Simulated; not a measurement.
# What a defect does to tunnelling through Ag/AlN/Ag

The clean Ag/AlN/Ag junction against two with a defect, one in every cell. Both electrodes are Ag fcc(001) sqrt2 x sqrt2; the barrier is AlN rock salt(001) sqrt2 x sqrt2 (non-polar). In the first transport cell, after relaxation, the nearest pair of electrode and barrier is Ag–N at 2.57 Å, along the normal, at the lower face and Ag–N at 2.57 Å, along the normal, at the upper one. The defect repeats every 4.2 Å in its plane, so the defects form a dense ordered sheet. All share a net of side 4.15 Å, which strains the lower electrode by +0.0 % and the barrier by +2.0 %, against typed lattice constants near PBE's. The first steps treat the bulk electrodes alone.

Method: PBE DFT, plane waves, PAW files, in the first sound run; inputs show where later runs differ.

### 1. The structure

It takes space group Fm-3m (No. 225, cubic). The conventional cell has a = 4.150 Å, b = 4.150 Å, c = 4.150 Å, α = 90.00°, β = 90.00°, γ = 90.00°. Ag has 12 Ag at 2.93 Å nearest.

### 2. The strained electrode

The electrode is held to the junction's net and relaxed along the normal; its spacing is used for the ideal lead layers.

Contents of input.yaml:

```yaml
crystal:
  lattice:
    - [4.15, 0.0, 0.0]
    - [0.0, 4.15, 0.0]
    - [0.0, 0.0, 4.15]
  atoms:
    - { symbol: Ag, position: [0.0, 0.0, 0.0] }
    - { symbol: Ag, position: [0.5, 0.5, 0.0] }
    - { symbol: Ag, position: [0.5, 0.0, 0.5] }
    - { symbol: Ag, position: [0.0, 0.5, 0.5] }
kpoints:
  mp_grid: { grid: [8, 8, 8] }
scf:
  occupations: { method: fermi_dirac, width: 0.1 }
  max_iter: 150
hamiltonian:
  xc: pbe
relax:
  f_tol: 0.01
  max_steps: 40
  cell: { fix: [a, b, angles] }
```

Launch:

```sh
$ dft run input.yaml --threads 8 --pin off --max-ram 40960MiB --backend cuda --events-out ev --progress --plain --runs-dir out
```

Numbers of over 12 decimals in the logs are rounded to 6 here.

The log of the run:

```text
Warning: crystal.symmetry: narrowed to the stabiliser of the fixed cell quantities (relax.cell.fix) — unitary ops 192 → 64. The narrowing is safe, since a smaller group never makes results wrong: the run goes on under it, on as many k-points as the starting group would need, or more. Excluded: 128 operations that would move a fixed cell quantity at a test strain (relax.cell.fix fixes a, b, alpha, beta, gamma). The cell can leave their symmetry as it relaxes.
Engine: dft, aarch64-unknown-linux-gnu
Pseudopotentials: kind: paw
Pseudopotential: Ag, paw, valence charge 19, recommended cutoff 420 eV (normal), Ag.paw
Functional definition: PBE
  parameter kappa = 0.804
  parameter beta = 0.066725
  exchange = pbe_x(kappa = kappa, mu = beta*pi^2/3)
  correlation = pbe_c(beta = beta)
[...]
Crystal: 4 atoms, lattice volume = 71.473 Å³
Basis set: ecut = 420 eV, 1365 PW (Γ), exchange–correlation on 60×60×60 points (8 copies of the dense FFT grid, shifted against one another)
Bands: 46, of which v1, the nominal top of the filled ones, is band 38 counted from 1 (37 counted from 0)
Symmetry: 64 space group operations
k-points: 75 of 512
Non-local potential: Ag, projectors of the file, l = 0: 3, l = 1: 2, l = 2: 2, l = 3: 1
PAW form: soft (Blöchl's): semilocal exchange-correlation on the pseudo side does not see the compensation charge
PAW one-centre angular grid: Ag, 590 points (default); XC on 64 Gauss nodes
Initial density: superposition of atomic densities (neutral atoms: chi_scale 0, normalization atom), corrected by the library's trained network
Initial wavefunctions: pseudopotential atomic-orbital guess
[...]
Functional: x = pbe(κ = 0.804, μ = 0.219515), c = pbe(β = 0.066725)
SCF iter   1: F=—  HF=-30362.237962 eV  |F-HF|=—  |Δ(HF+E_count)|=         —  Δρ=7.62e-4  dr2=5.73e-5  ethr=1.77e-3  ⟨swp⟩=5.3  Hψ=11159  notcnv=0
preconditioner: auto → Kerker (q_TF=auto, 2.756 Å⁻¹)  [metal: Δε(μ)=0.242 eV  Ē_g=10.786 eV  σ=0.100 eV  W_gap=0.45  n_scr=26 (ndim 8)  ℏωp=29.1 eV  f_vac=0.000  D(μ)=0.85/eV (n_scr^D=0)]
SCF iter   2: F=—  HF=-30362.240478 eV  |F-HF|=—  |Δ(HF+E_count)|=   2.52e-3  Δρ=4.30e-4  dr2=1.86e-5  ethr=7.55e-8  ⟨swp⟩=3.0  Hψ=8613  notcnv=0
[...]
SCF iter   6: F=-30362.240629 eV  HF=-30362.240629 eV  |F-HF|=4.37e-11  |Δ(HF+E_count)|=  2.87e-10  Δρ=7.68e-7  dr2=2.89e-10  ethr=2.70e-12  ⟨swp⟩=1.0  Hψ=8812  notcnv=0
SCF 1 converged in 6 iterations: F = -30362.240629 eV  dr2 = 2.89e-10
  greatest PAW one-centre occupation: 1.000 electrons in one spin orbital (limit 2), on the Ag atom at site 3 (counted from 0), in its partial waves of l = 0
relax step   1: F+E_penalty+E_count = -30362.24062940 eV  Δ(F+E_penalty+E_count) = +0.000e0 eV  max|allowed force component| = 3.124e-27 eV/Å  Δτ_max = 0.0000 Å  P = -0.102 GPa  Ω = 71.473 Å³  fix = [a, b, alpha, beta, gamma]  reactions: a -0.102, b -0.102 GPa  (6 SCF iters, dr2 threshold 1.00e-7 eV, accepted)
[...]
Crystal: 4 atoms, lattice volume = 71.394 Å³
[...]
iter 1 solved again at ethr=1.43e-8 eV; its pass at ethr=3.10e-3 eV (dr2=1.09e-5 eV) is discarded
SCF iter   1: F=—  HF=-30362.240623 eV  |F-HF|=—  |Δ(HF+E_count)|=         —  Δρ=1.10e-4  dr2=9.36e-6  ethr=1.43e-8  ⟨swp⟩=2.0  Hψ=13700  notcnv=0
preconditioner: auto → Kerker (q_TF=auto, 2.757 Å⁻¹)  [metal: Δε(μ)=0.234 eV  Ē_g=10.794 eV  σ=0.100 eV  W_gap=0.43  n_scr=26 (ndim 8)  ℏωp=29.2 eV  f_vac=0.000  D(μ)=0.85/eV (n_scr^D=0)]
SCF iter   2: F=—  HF=-30362.240679 eV  |F-HF|=—  |Δ(HF+E_count)|=   5.57e-5  Δρ=4.54e-5  dr2=1.34e-6  ethr=1.23e-8  ⟨swp⟩=2.4  Hψ=5224  notcnv=0
[...]
SCF iter   4: F=-30362.240679 eV  HF=-30362.240679 eV  |F-HF|=9.82e-11  |Δ(HF+E_count)|=   1.03e-9  Δρ=4.28e-6  dr2=7.37e-9  ethr=3.41e-11  ⟨swp⟩=2.7  Hψ=12753  notcnv=0
SCF 2 converged in 4 iterations: F = -30362.240679 eV  dr2 = 7.37e-9
relax step   2: F+E_penalty+E_count = -30362.24067856 eV  Δ(F+E_penalty+E_count) = -4.916e-5 eV  max|allowed force component| = 1.292e-26 eV/Å  Δτ_max = 0.0000 Å  P = +0.000 GPa  Ω = 71.394 Å³  energy of the carried Pulay correction = +3.202e-5 eV  fix = [a, b, alpha, beta, gamma]  reactions: a -0.016, b -0.016 GPa  (4 SCF iters, dr2 threshold 2.59e-8 eV, accepted)
[...]
iter 1 solved again at ethr=1.12e-9 eV; its pass at ethr=3.10e-3 eV (dr2=8.50e-7 eV) is discarded
SCF iter   1: F=—  HF=-30362.240587 eV  |F-HF|=—  |Δ(HF+E_count)|=         —  Δρ=6.26e-6  dr2=1.15e-8  ethr=1.12e-9  ⟨swp⟩=4.0  Hψ=22390  notcnv=0
[...]
SCF iter   2: F=—  HF=-30362.240645 eV  |F-HF|=—  |Δ(HF+E_count)|=   5.80e-5  Δρ=2.60e-6  dr2=2.49e-9  ethr=1.52e-11  ⟨swp⟩=2.0  Hψ=6312  notcnv=0
SCF iter   3: F=—  HF=-30362.240645 eV  |F-HF|=—  |Δ(HF+E_count)|=   1.35e-9  Δρ=1.18e-6  dr2=7.85e-10  ethr=3.27e-12  ⟨swp⟩=1.1  Hψ=3456  notcnv=0
SCF iter   4: F=-30362.240645 eV  HF=-30362.240645 eV  |F-HF|=1.09e-11  |Δ(HF+E_count)|=  3.82e-10  Δρ=2.30e-7  dr2=1.89e-11  ethr=1.00e-12  ⟨swp⟩=3.7  Hψ=14152  notcnv=0
SCF 3 converged in 4 iterations: F = -30362.240645 eV  dr2 = 1.89e-11
relax step   3: F+E_penalty+E_count = -30362.24064515 eV  Δ(F+E_penalty+E_count) = +3.341e-5 eV  max|allowed force component| = 5.680e-28 eV/Å  Δτ_max = 0.0000 Å  P = +0.001 GPa  Ω = 71.394 Å³  fix = [a, b, alpha, beta, gamma]  reactions: a -0.016, b -0.016 GPa  stress off target by 3.37e-2 GPa on what of the cell is left free  SCF on the basis re-selected at this cell (its energy is not comparable with the rows above)  (4 SCF iters)
basis re-selected at this cell: Δ(F+E_penalty+E_count) = +3.341e-5 eV, ΔP = +0.000 GPa vs the last step (what re-selecting the basis moved, of the pressure what is left beyond the Pulay correction that the steps carried, after the strain that the cell walked since its last selection, with what the two solves' SCF thresholds leave and, on support functions, any second-order correction that the steps lacked; it is no m [...]
SCF converged after 4 iterations
Free energy (F): -30362.240645 eV
Harris-Foulkes:  -30362.240645 eV  (|F-HF|=1.09e-11)
Internal energy: -30362.211176 eV  (E = F + TS)
E sigma→0 (E₀):  -30362.225911 eV
Entropy (-TS):   -0.029469 eV (-7.367 meV/atom)
Fermi energy:    16.325708 eV
--- Per-component energies (eV) ---
  E_band       = -1003.403007
  E_kinetic    = 2107.931211
  E_local      = -9059.637909  (includes V_loc(G=0)·N_el)
  E_nonlocal   = 320.186698
  E_hartree    = 4106.522450
  E_xc         = -738.889890
  E_vxc        = -938.784126  (∫ρ·V_xc dr)
  E_paw        = -15608.094939  (= ΣΔE_a)
  E_vpaw       = -1646.145008  (= ΣTr[D̂ρ^β])
  E_aug_tail   = 0.001312  (compensation charges beyond the density's cutoff)
  E_ewald      = -11490.230110
  E_smearing   = -0.029469  (= −TS)
  E_closure    = -0.000000  (closes the sum)
  Σ components = -30362.240645   (vs F -30362.240645, Δ=0.00e0)
--- Forces (eV/Å), atoms counted from 1 ---
  atom   1  Ag     0.00000000     0.00000000     0.00000000
  atom   2  Ag    -0.00000000     0.00000000    -0.00000000
  atom   3  Ag     0.00000000     0.00000000     0.00000000
  atom   4  Ag     0.00000000    -0.00000000     0.00000000
  max |Σ_I F_I| component: 1.26e-27 eV/Å
--- Stress (GPa, compression-positive) ---
       -0.016055       0.000000      -0.000000
        0.000000      -0.016055       0.000000
       -0.000000       0.000000       0.033690
  P = ⅓ Tr σ = 0.0005 GPa (0.005 kbar)
--- Band table (eV; the first three rows and the last of 75) ---
  k-point 0: bands = [... 34 lower, 13.6143, 13.6162, 13.6162, 17.9810, 17.9810, 17.9995, 22.7365, 22.7365, ... 4 higher]
  k-point 1: bands = [... 34 lower, 13.5180, 13.6114, 13.6114, 17.0415, 18.3820, 18.3820, 22.7564, 22.7564, ... 4 higher]
  k-point 2: bands = [... 34 lower, 13.2817, 13.6118, 13.6118, 15.3517, 19.3749, 19.3749, 22.8225, 22.8225, ... 4 higher]
  k-point 74: bands = [... 34 lower, 13.4229, 13.4229, 16.0634, 16.0634, 16.0634, 16.0634, 19.7141, 19.7141, ... 4 higher]
--- Relaxed structure (2 steps of the walk, 2 accepted, 1 SCFs on fresh bases) ---
  F+E_penalty+E_count = -30362.24064515 eV   max|allowed force component| = 5.680e-28 eV/Å   (the final SCF, on the basis selected at the relaxed cell)
  cell:  # Å, volume = 71.3937 Å³
    - [4.15, 0, 0.0]
    - [0, 4.15, 0]
    - [0.0, 0, 4.145371]
  atoms:
    - { symbol: Ag, position: [0.0, 0.0, 0.0] }
    - { symbol: Ag, position: [0.5, 0.5, 0.0] }
    - { symbol: Ag, position: [0.5, 0, 0.5] }
    - { symbol: Ag, position: [0, 0.5, 0.5] }
```

Elapsed: 2.1 s, on 1 × NVIDIA GB200 with 8 threads of Arm Neoverse V2, shared host; peak memory 1.1 GiB; 3.6 s of CPU time.

Relaxation path:

| step | energy less that of the first step (eV) | largest force component (eV/Å) | pressure (GPa) | volume (Å³) |
| --- | --- | --- | --- | --- |
| 1 | 0.0000 | 0.0000 | -0.10 | 71.47 |
| 2 | 0.0000 | 0.0000 | 0.00 | 71.39 |
| 3* | 0.0000 | 0.0000 | 0.00 | 71.39 |

Relaxation steps marked * repeat the geometry before them on a plane-wave basis chosen anew for their cell, so energy and pressure can jump there.

| cell as run | before | after | change |
| --- | --- | --- | --- |
| a (Å) | 4.150 | 4.150 | +0.0 % |
| b (Å) | 4.150 | 4.150 | +0.0 % |
| c (Å) | 4.150 | 4.145 | -0.1 % |
| volume (Å³/atom) | 17.87 | 17.85 | -0.1 % |

The relaxed structure:

```xyz
4
Lattice="4.1500 0.0000 0.0000 0.0000 4.1500 0.0000 0.0000 0.0000 4.1454" Properties=species:S:1:pos:R:3 pbc="T T T"
Ag    0.0000    0.0000    0.0000
Ag    2.0750    2.0750    0.0000
Ag    2.0750    0.0000    2.0727
Ag    0.0000    2.0750    2.0727
```

This step gave:

```yaml
free_energy: -30362.2406 eV
fermi_energy: 16.33 eV
pressure: 5.27e-4 GPa
```

The cell shrank by 0.1 % in volume.

(Continued in part 2 of 6.)

[Logs are printed without paths, hosts, clocks, repeated set-up lines and the standing remarks that a program may print on its own settings, such as how far it seeks lower states.]

[Hosts, paths, dates, database ids (printed as entryN), source tags and the programs' standing remarks are cut or masked in the printed files.]
